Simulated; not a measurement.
**GeCl2 (built on the sites of a database entry of GeI2): following an unstable mode**

Wanted: the energy along a soft mode of GeCl2 (built on the sites of a database entry of GeI2) and the structure at the end.

Method: DFT PBEsol, scalar-relativistic, plane waves, PAW.

The structure was built from a prototype and need not be the compound's stable phase.

### Step 1. Starting point

The structure is hexagonal, space group P-6m2 (No. 187). The conventional cell has a = 3.702 Å, b = 3.702 Å, c = 7.364 Å, α = 90.00°, β = 90.00°, γ = 120.00°. Nearest to Ge lie 6 Cl at 2.69 Å. Nearest to Cl lie 3 Ge at 2.69 Å. Farther neighbours and most contacts between anions are not listed.

### Step 2. Phonons on a q mesh

The cell comes from relaxations at this level that are not shown. The mesh has a single point along some directions, so zone-edge points there are not solved. Linear response on a 3×3×1 q mesh gives force constants as far as a supercell of that size would, and the tensors from the zone-centre run are typed in so that the long-range dipole term is interpolated apart.

File input.yaml:

```yaml
crystal:
  lattice:
    - [3.7024191924, 3.0466e-06, 0.0]
    - [-1.8512122346, 3.2063875528, 0.0]
    - [0.0, 0.0, 7.3641441205]
  atoms:
    - { symbol: Ge, position: [0.0, 0.0, 0.0] }
    - { symbol: Cl, position: [0.3333333333, 0.6666666667, 0.2215511857] }
    - { symbol: Cl, position: [0.3333333333, 0.6666666667, 0.7784488143] }
kpoints:
  mp_grid: { grid: [6, 6, 4] }
hamiltonian:
  xc: pbesol
scf:
  occupations: { method: fixed }
output:
  eigenvalues: true
phonons:
  method: dfpt
  qmesh: [3, 3, 1]
  temperatures: { t_max: 1000, t_step: 50 }
  qpath:
    path:
      - [[0.0, 0.0, 0.0], [0.5, 0.0, 0.0], [0.33333333, 0.33333333, 0.0], [0.0, 0.0, 0.0], [0.0, 0.0, 0.5], [0.5, 0.0, 0.5], [0.33333333, 0.33333333, 0.5], [0.0, 0.0, 0.5]]
      - [[0.5, 0.0, 0.5], [0.5, 0.0, 0.0]]
      - [[0.33333333, 0.33333333, 0.5], [0.33333333, 0.33333333, 0.0]]
    npoints: 10
  non_analytic_term:
    high_frequency_dielectric_tensor: [[4.6112, 0.0, 0.0], [0.0, 4.6112, 0.0], [0.0, 0.0, 2.7411]]
    born_effective_charges:
      - { species: Ge, tensor: [[3.5502, 0.0, 0.0], [0.0, 3.5502, 0.0], [0.0, 0.0, 1.334]] }
      - { species: Cl, tensor: [[-1.7751, 0.0, 0.0], [0.0, -1.7751, 0.0], [0.0, 0.0, -0.667]] }
      - { species: Cl, tensor: [[-1.7751, 0.0, 0.0], [0.0, -1.7751, 0.0], [0.0, 0.0, -0.667]] }
    source: "zone-centre run at this cell"
```

The run is started by

```
> dft run input.yaml --threads 4 --pin off --max-ram 7168MiB --backend cpu --events-out ev --progress --plain --runs-dir out
```

Numbers of over 12 decimals in the logs are rounded to 6 here.

What it wrote:

```text
Warning: phonons: the dynamical matrix that this run interpolates holds no multipole term above the dipole-dipole one, and a site of this crystal is no centre of inversion, so its interpolated transverse optical and acoustic branches and sound speeds can stay off near Gamma, and the density of states and the thermodynamics with them. What a run solves at a wave vector of phonons.qpoints, Gamma apart, where the deck admits one, is free of this, and under fd what a larger phonons.supercell samples
Engine: dft, aarch64-unknown-linux-gnu
Pseudopotentials: kind: paw
Pseudopotential: Ge, paw, valence charge 14, recommended cutoff 420 eV (normal), Ge.paw
Pseudopotential: Cl, paw, valence charge 7, recommended cutoff 420 eV (normal), Cl.paw
Functional definition: PBEsol
  exchange = pbesol_x
  correlation = pbesol_c
Crystal: 3 atoms, lattice volume = 87.423 Å³
Basis set: ecut = 420 eV, 1741 PW (Γ), exchange–correlation on 50×50×100 points (8 copies of the dense FFT grid, shifted against one another)
Bands: 18, of which v1, the nominal top of the filled ones, is band 14 counted from 1 (13 counted from 0)
Symmetry: 12 space group operations
k-points: 21 of 144 (time reversal used)
Non-local potential: Ge, projectors of the file, l = 0: 2, l = 1: 2, l = 2: 3, l = 3: 1
Non-local potential: Cl, projectors of the file, l = 0: 2, l = 1: 2, l = 2: 2
PAW form: soft (Blöchl's): semilocal exchange-correlation on the pseudo side does not see the compensation charge
PAW frozen core: Ge, regenerated for the run's functional, and the local potential with it (the file was generated under x = pbe(κ = 0.804, μ = 0.219515), c = pbe(β = 0.066725))
PAW frozen core: Cl, regenerated for the run's functional, and the local potential with it (the file was generated under x = pbe(κ = 0.804, μ = 0.219515), c = pbe(β = 0.066725))
PAW one-centre angular grid: Ge, 590 points (default); XC on 64 Gauss nodes
PAW one-centre angular grid: Cl, 110 points (default); XC on 64 Gauss nodes
Initial density: superposition of atomic densities (neutral atoms: chi_scale 0, normalization atom), corrected by the library's trained network
Initial wavefunctions: pseudopotential atomic-orbital guess
Functional: x = pbesol(κ = 0.804, μ = 0.123457), c = pbesol(β = 0.046)
SCF iter   1: F=—  HF=-6377.035844 eV  |F-HF|=—  |Δ(HF+E_count)|=         —  Δρ=4.29e-3  dr2=2.35e-2  ethr=1.77e-3  ⟨swp⟩=4.4  Hψ=1597  notcnv=0  defer=26
preconditioner: auto → Resta (q_TF=auto, 2.257 Å⁻¹)  ε∞=3.7  [insulator: Δε(μ)=2.575 eV  Ē_g=10.345 eV  n_scr=22 (ndim 8)  ℏωp=16.8 eV  f_vac=0.219  ε∞_Penn≈3.7]
SCF iter   2: F=—  HF=-6377.028813 eV  |F-HF|=—  |Δ(HF+E_count)|=   7.03e-3  Δρ=1.57e-3  dr2=2.68e-3  ethr=8.39e-5  ⟨swp⟩=2.7  Hψ=734  notcnv=0  defer=38
SCF iter   3: F=—  HF=-6377.028208 eV  |F-HF|=—  |Δ(HF+E_count)|=   6.05e-4  Δρ=5.71e-4  dr2=4.66e-4  ethr=9.58e-6  ⟨swp⟩=2.9  Hψ=701  notcnv=0  defer=39
SCF iter   4: F=—  HF=-6377.028246 eV  |F-HF|=—  |Δ(HF+E_count)|=   3.81e-5  Δρ=2.20e-4  dr2=6.98e-5  ethr=1.66e-6  ⟨swp⟩=2.0  Hψ=708  notcnv=0  defer=38
SCF iter   5: F=—  HF=-6377.028247 eV  |F-HF|=—  |Δ(HF+E_count)|=   1.13e-6  Δρ=8.62e-5  dr2=1.09e-5  ethr=2.49e-7  ⟨swp⟩=2.0  Hψ=675  notcnv=0  defer=21
SCF iter   6: F=—  HF=-6377.028267 eV  |F-HF|=—  |Δ(HF+E_count)|=   2.01e-5  Δρ=1.95e-5  dr2=4.42e-7  ethr=3.89e-8  ⟨swp⟩=2.0  Hψ=514  notcnv=0  defer=21
SCF iter   7: F=—  HF=-6377.028267 eV  |F-HF|=—  |Δ(HF+E_count)|=   1.08e-7  Δρ=4.07e-6  dr2=1.88e-8  ethr=1.58e-9  ⟨swp⟩=2.0  Hψ=516  notcnv=0  defer=7
SCF iter   8: F=—  HF=-6377.028267 eV  |F-HF|=—  |Δ(HF+E_count)|=   9.25e-8  Δρ=7.21e-7  dr2=4.43e-10  ethr=6.72e-11  ⟨swp⟩=2.4  Hψ=620  notcnv=0  defer=13
SCF iter   9: F=—  HF=-6377.028267 eV  |F-HF|=—  |Δ(HF+E_count)|=   2.24e-9  Δρ=1.30e-7  dr2=1.49e-11  ethr=1.58e-12  ⟨swp⟩=2.2  Hψ=637  notcnv=0  defer=14
SCF iter  10: F=-6377.028267 eV  HF=-6377.028267 eV  |F-HF|=9.09e-13  |Δ(HF+E_count)|=  3.55e-11  Δρ=2.53e-8  dr2=8.94e-13  ethr=1.00e-12  ⟨swp⟩=8.5  Hψ=2001  notcnv=0
SCF 1 converged in 10 iterations: F = -6377.028267 eV  dr2 = 8.94e-13
  greatest PAW one-centre occupation: 0.999 electrons in one spin orbital (limit 2), on the Ge atom at site 0 (counted from 0), in its partial waves of l = 2
NSCF: frozen V_eff on 21 k-points
NSCF: frozen V_eff on 76 k-points
DFPT response loops at q = (0, 0, 0) (fractional): preconditioner auto → none (the input reference at scf.mixing.eps_inf says where Resta's filter doesn't serve); β = 0.50; Broyden in place of MSR1
NSCF: frozen V_eff on 288 k-points
DFPT response loops at q = (0, 0.333333, 0) (fractional): mixed as the last ones told, above
NSCF: frozen V_eff on 288 k-points
DFPT response loops at q = (0.333333, 0.333333, 0) (fractional): mixed as the last ones told, above
WARN: phonons: 4 modes above zero would be rigid motions if what is in doubt were free, and are counted in the zero-point energy, free energy, entropy and heat capacity. With what each adds to F at 1000 K, by the weight of its row in the mesh: 0.72 cm⁻¹ (-0.000 eV; rigid weight 1.000, of which rotation 0.000), 1.35 cm⁻¹ (-0.000 eV; rigid weight 1.000, of which rotation 0.000), 1.82 cm⁻¹ (-0.000 eV; rigid weight 1.000 [...]
SCF converged after 10 iterations
Free energy (F): -6377.028267 eV
Harris-Foulkes:  -6377.028267 eV  (|F-HF|=9.09e-13)
Internal energy: -6377.028267 eV  (E = F + TS)
E sigma→0 (E₀):  -6377.028267 eV
Fermi energy:    1.835491 eV
--- Per-component energies (eV) ---
  E_band       = -283.314696
  E_kinetic    = 428.500591
  E_local      = -4088.822639  (includes V_loc(G=0)·N_el)
  E_nonlocal   = 470.968486
  E_hartree    = 1751.709953
  E_xc         = -285.365080
  E_vxc        = -305.033092  (∫ρ·V_xc dr)
  E_paw        = -3254.182446  (= ΣΔE_a)
  E_vpaw       = -292.348427  (= ΣTr[D̂ρ^β])
  E_aug_tail   = 0.000505  (compensation charges beyond the density's cutoff)
  E_ewald      = -1400.912437
  E_core_change = 1.074800  (= ΣΔE_core)
  E_smearing   = -0.000000  (= −TS)
  E_closure    = 0.000000  (closes the sum)
  Σ components = -6377.028267   (vs F -6377.028267, Δ=0.00e0)
--- Band table (eV; the first three rows and the last of 21) ---
  k-point 0: bands = [... 10 lower, 0.1356, 0.6820, 0.6820, 1.0346, 5.3262, 6.1293, 6.1293, 9.1670]
  k-point 1: bands = [... 10 lower, 0.1426, 0.6729, 0.6729, 1.2173, 5.2140, 6.1340, 6.1340, 9.5165]
  k-point 2: bands = [... 10 lower, 0.1498, 0.6636, 0.6636, 1.3605, 5.1091, 6.1387, 6.1387, 9.9383]
  k-point 20: bands = [... 10 lower, -1.5765, -0.7207, 0.4727, 1.6502, 4.6091, 6.9811, 6.9964, 11.2987]
--- Phonons (Γ-DFPT): 4 representative perturbations + reference (Σ response iterations 14) ---
  ASR residual: 2.062e-4 → 0.000e0 eV/Å²; symmetrization residual: 3.394e-6 eV/Å²
  ASR residual per site (eV/Å²): 4.39e-5 2.06e-4 2.06e-4
  Γ frequencies (cm⁻¹): 0.00 0.00 0.00 82.32 82.32 103.29 103.29 231.67 266.12
--- Phonons (arbitrary-q DFPT): 3 irreducible q on the 3×3×1 mesh ---
  q = [0.0000, 0.0000, 0.0000] (star 1, of the zone-centre solve; hermiticity 6.31e-7, symmetrization 1.82e-7): -0.00 -0.00 -0.00 82.32 82.32 103.29 103.29 231.67 266.12
  q = [0.0000, 0.3333, 0.0000] (star 6, 6 solved perturbations in 651 linear systems a pass and spin channel, the states on 144 of 144 k-point pairs; hermiticity 7.57e-7, symmetrization 7.74e-7): -43.62 12.61 65.70 77.10 109.61 119.27 196.94 198.54 230.77
  q = [0.3333, 0.3333, 0.0000] (star 2, 4 solved perturbations in 316 linear systems a pass and spin channel, the states on 144 of 144 k-point pairs; hermiticity 1.88e-6, symmetrization 1.41e-6): -116.64 -40.35 58.62 114.79 127.31 150.67 172.72 179.64 220.91
  sum rule: each row above includes the acoustic sum rule's correction from the zone centre's row sums; it moved no ω² by more than (1.26 cm⁻¹)²
  mesh force constants: q→R imaginary residual 0.00e0; ASR residual 2.062e-4 → 0.000e0 eV/Å²; symmetrization residual 1.554e-15 eV/Å²
  interpolated dispersion: 94 rows × 9 modes
  density of states and harmonic sums: on the 21×21×9 q-mesh, interpolated from the force constants of a 3×3×1 supercell (with the dipole–dipole term of supplied tensors)
  largest difference from the sums on the solved wave vectors: F 1.08e-1 eV, S 1.23e-4 and C_V 2.37e-5 eV/K
  zero-point energy: 0.063181 eV/cell   skipped modes (ω ≤ 0): 386, of them read as no rigid motion or as one in doubt: 383 (1.619e0 modes/cell left out, lowest -116.64 cm⁻¹)   rigid motions above zero, counted: 4   left out of the sums: 1.80e-1 of the cell's modes: C_V's classical limit lies that fraction below 3 k_B per atom; for a crystal, a wire or a layer, F and S can be off by more, and a phonons.interpolated_qmesh denser along its periods is the remedy for the sampling
```

The job ended after 53 s (4 threads of Arm Neoverse V1, shared host; peak memory 0.82 GiB; 3.4 min of CPU time).

The column dr2 measures how far the density is from self-consistency, as an energy; F and HF (Harris–Foulkes) agree once it is small.

This step gave:

| Item | Value |
| --- | --- |
| gap on the k-mesh | 2.638 eV |
| volume per atom | 29.14 Å³ |
| sum-rule residual before enforcement | 2.06e-4 eV/Å² |
| point group | -6m2 |
| highest optical mode at the zone centre (no LO-TO term) | 266.1 cm⁻¹ |
| lowest optical zone-centre mode | 82.32 cm⁻¹ |
| lowest mode on the q mesh (acoustic modes at Γ apart) | -116.6 cm⁻¹ |
| highest frequency at a solved wavevector (no LO-TO term at Γ) | 266.1 cm⁻¹ |

Frequencies (cm⁻¹) solved at each irreducible wavevector; negative means imaginary. Frequencies by wavevector, by row:

```csv
q in reciprocal lattice units,star,mode 1,mode 2,mode 3,mode 4,mode 5,mode 6,mode 7,mode 8,mode 9
0 0 0,1,0,0,0,82.3,82.3,103.3,103.3,231.7,266.1
0 0.3333 0,6,-43.6,12.6,65.7,77.1,109.6,119.3,196.9,198.5,230.8
0.3333 0.3333 0,2,-116.6,-40.4,58.6,114.8,127.3,150.7,172.7,179.6,220.9
```

Symmetry leaves 3 wavevectors to solve. The lowest mode among them, the acoustic zeros apart, lies at q = (0.333, 0.333, 0) and is imaginary, 116.6i cm⁻¹, so the energy falls along it.

### Step 3. The mode frozen in, largest atomic shift 0 Å

The mode followed lies at q = (0, 0.333, 0) with frequency 43.6i cm⁻¹, one of the unstable modes though not the softest. At small amplitude the distorted cell has space group no. 6 by a symmetry search on the positions. The undistorted cell that holds it gives the zero of energy on the same k mesh.

System of this step: GeCl2 (built on the sites of a database entry of GeI2). The structure is hexagonal, space group P-6m2 (No. 187). The conventional cell has a = 3.702 Å, b = 3.702 Å, c = 7.364 Å, α = 90.00°, β = 90.00°, γ = 120.00°. Nearest to Ge lie 6 Cl at 2.69 Å. Nearest to Cl lie 3 Ge at 2.69 Å. Farther neighbours and most contacts between anions are not listed.

File input.yaml:

```yaml
crystal:
  lattice:
    - [-3.7024191924, -3.0466e-06, 0.0]
    - [0.0, 0.0, -7.3641441205]
    - [-1.851201681, -9.6191687515, 0.0]
  atoms:
    - { symbol: Ge, position: [0.3333333333, 0.0, 0.3333333333] }
    - { symbol: Ge, position: [0.0, 0.0, 0.0] }
    - { symbol: Ge, position: [0.6666666667, 0.0, 0.6666666667] }
    - { symbol: Cl, position: [0.7777777778, 0.7784488143, 0.4444444444] }
    - { symbol: Cl, position: [0.4444444444, 0.7784488143, 0.1111111111] }
    - { symbol: Cl, position: [0.1111111111, 0.7784488143, 0.7777777778] }
    - { symbol: Cl, position: [0.7777777778, 0.2215511857, 0.4444444444] }
    - { symbol: Cl, position: [0.4444444444, 0.2215511857, 0.1111111111] }
    - { symbol: Cl, position: [0.1111111111, 0.2215511857, 0.7777777778] }
kpoints:
  mp_grid: { grid: [6, 4, 6] }
hamiltonian:
  xc: pbesol
scf:
  occupations: { method: gaussian, width: 0.02 }
output:
  forces: true
  stress: true
  eigenvalues: true
```

What it wrote:

```text
[...]
Crystal: 9 atoms, lattice volume = 262.268 Å³
Basis set: ecut = 420 eV, 5139 PW (Γ), exchange–correlation on 50×100×144 points (8 copies of the dense FFT grid, shifted against one another)
Bands: 51, of which v1, the nominal top of the filled ones, is band 42 counted from 1 (41 counted from 0)
Symmetry: 12 space group operations
[...]
k-point 0: bands = [... 38 lower, 0.6820, 1.0345, 1.4025, 1.4025, 4.7140, 4.7140, 5.3262, 6.1293, ... 4 higher]
  k-point 1: bands = [... 38 lower, 0.6676, 1.2029, 1.2304, 1.5682, 4.5854, 4.8838, 5.4257, 6.0046, ... 4 higher]
  k-point 2: bands = [... 38 lower, 0.6708, 1.1039, 1.4654, 1.6643, 4.5027, 5.1027, 5.6782, 5.7109, ... 4 higher]
  k-point 38: bands = [... 38 lower, 0.3949, 1.2426, 1.4084, 1.6641, 4.6635, 4.7380, 4.8235, 6.2408, ... 4 higher]
[key lines of the parts left out:]
SCF converged after 8 iterations
Free energy (F): -19131.084963 eV
Fermi energy:    3.165509 eV
P = ⅓ Tr σ = 0.0001 GPa (0.001 kbar)
```

The job ended after 11 s (4 threads; peak memory 0.74 GiB).

This step gave:

* pressure: 7.59e-5 GPa
* gap on the k-mesh: 2.617 eV
* energy from the undistorted cell: 0 meV/atom

At this level the gap is 2.62 eV on the k-mesh of the self-consistent run, which can miss the band edges.

### Step 4. The mode frozen in, largest atomic shift 0.32 Å

The atoms are moved along the unstable eigenvector, the largest shift by 0.32 Å, with the cell fixed.

File input.yaml:

```yaml
crystal:
  lattice:
    - [-3.7024191924, -3.0466e-06, 0.0]
    - [0.0, 0.0, -7.3641441205]
    - [-1.851201681, -9.6191687515, 0.0]
  atoms:
    - { symbol: Ge, position: [0.3027502547, 0.0, 0.3333333333] }
    - { symbol: Ge, position: [0.0231665215, 0.0, 0.0] }
    - { symbol: Ge, position: [0.6740821144, 0.0, 0.6666666667] }
    - { symbol: Cl, position: [0.7652401916, 0.7784488143, 0.4444444444] }
    - { symbol: Cl, position: [0.3705516003, 0.7784488143, 0.1111111111] }
    - { symbol: Cl, position: [0.1975410866, 0.7784488143, 0.7777777778] }
    - { symbol: Cl, position: [0.7652401916, 0.2215511857, 0.4444444444] }
    - { symbol: Cl, position: [0.3705516003, 0.2215511857, 0.1111111111] }
    - { symbol: Cl, position: [0.1975410866, 0.2215511857, 0.7777777778] }
kpoints:
  mp_grid: { grid: [6, 4, 6] }
hamiltonian:
  xc: pbesol
scf:
  occupations: { method: gaussian, width: 0.02 }
output:
  forces: true
  stress: true
  eigenvalues: true
```

What it wrote:

```text
[...]
Crystal: 9 atoms, lattice volume = 262.268 Å³
Basis set: ecut = 420 eV, 5139 PW (Γ), exchange–correlation on 50×100×144 points (8 copies of the dense FFT grid, shifted against one another)
Bands: 51, of which v1, the nominal top of the filled ones, is band 42 counted from 1 (41 counted from 0)
Symmetry: 2 space group operations
[...]
k-point 0: bands = [... 38 lower, 0.7582, 1.0057, 1.3954, 1.4617, 4.6165, 4.7648, 5.4443, 5.8049, ... 4 higher]
  k-point 1: bands = [... 38 lower, 0.7328, 1.1782, 1.2696, 1.5777, 4.5587, 4.8632, 5.5420, 5.7311, ... 4 higher]
  k-point 2: bands = [... 38 lower, 0.7421, 1.1414, 1.4468, 1.6539, 4.4974, 5.0480, 5.5376, 5.7857, ... 4 higher]
  k-point 59: bands = [... 38 lower, 0.4455, 1.1769, 1.5430, 1.6528, 4.6371, 4.7756, 5.0210, 6.1933, ... 4 higher]
[key lines of the parts left out:]
SCF converged after 8 iterations
Free energy (F): -19131.107482 eV
Fermi energy:    3.200574 eV
P = ⅓ Tr σ = 0.5504 GPa (5.504 kbar)
```

It took 17 s on 4 threads; peak memory 0.89 GiB.

Numbers from this step:

| Item | Value |
| --- | --- |
| pressure | 0.5504 GPa |
| gap on the k-mesh | 2.547 eV |
| energy from the undistorted cell | -2.502 meV/atom |

The energy, extrapolated to zero smearing, is -2.50 meV/atom against the undistorted cell.

The run ends at a pressure of 0.55 GPa, with forces up to 0.23 eV/Å.

### Step 5. Energy along the mode, all amplitudes (two of the runs are shown above)

An imaginary frequency means negative curvature, so the energy should fall and then rise again as anharmonic terms take over.

Numbers from this step:

| Quantity | Value |
| --- | --- |
| depth at the lowest point sampled | 2.502 meV/atom |
| largest atomic shift at that point | 0.32 Å |

Table of energy from the parent by largest shift of an atom, one sign:

| largest shift of an atom, one sign (Å) | energy from the parent (meV/atom) |
| --- | --- |
| 0.000 | 0 |
| 0.040 | -0.086 |
| 0.080 | -0.334 |
| 0.140 | -0.945 |
| 0.220 | -1.92 |
| 0.320 | -2.50 |
| 0.450 | 0.372 |
| 0.600 | 13.8 |

Displacement at unit largest shift by atom:

```csv
atom,x (Å),y (Å),z (Å),size
Ge1,0.35,0.00,0.00,0.35
Ge2,-0.27,0.00,0.00,0.27
Ge3,-0.09,0.00,0.00,0.09
Cl4,0.14,0.00,0.00,0.14
Cl5,0.85,0.00,0.00,0.85
Cl6,-1.00,0.00,0.00,1.00
Cl7,0.14,0.00,0.00,0.14
Cl8,0.85,0.00,0.00,0.85
Cl9,-1.00,0.00,0.00,1.00
```

The lowest of the steps tried is at 0.32 Å, 2.50 meV/atom below the parent; the bottom of the well need not coincide with a step.

(Continued in part 2 of 2.)

[Logs are printed without paths, hosts, clocks, repeated set-up lines and the standing remarks that a program may print on its own settings, such as how far it seeks lower states.]

[Hosts, paths, dates, database ids (printed as entryN), source tags and the programs' standing remarks are cut or masked in the printed files.]
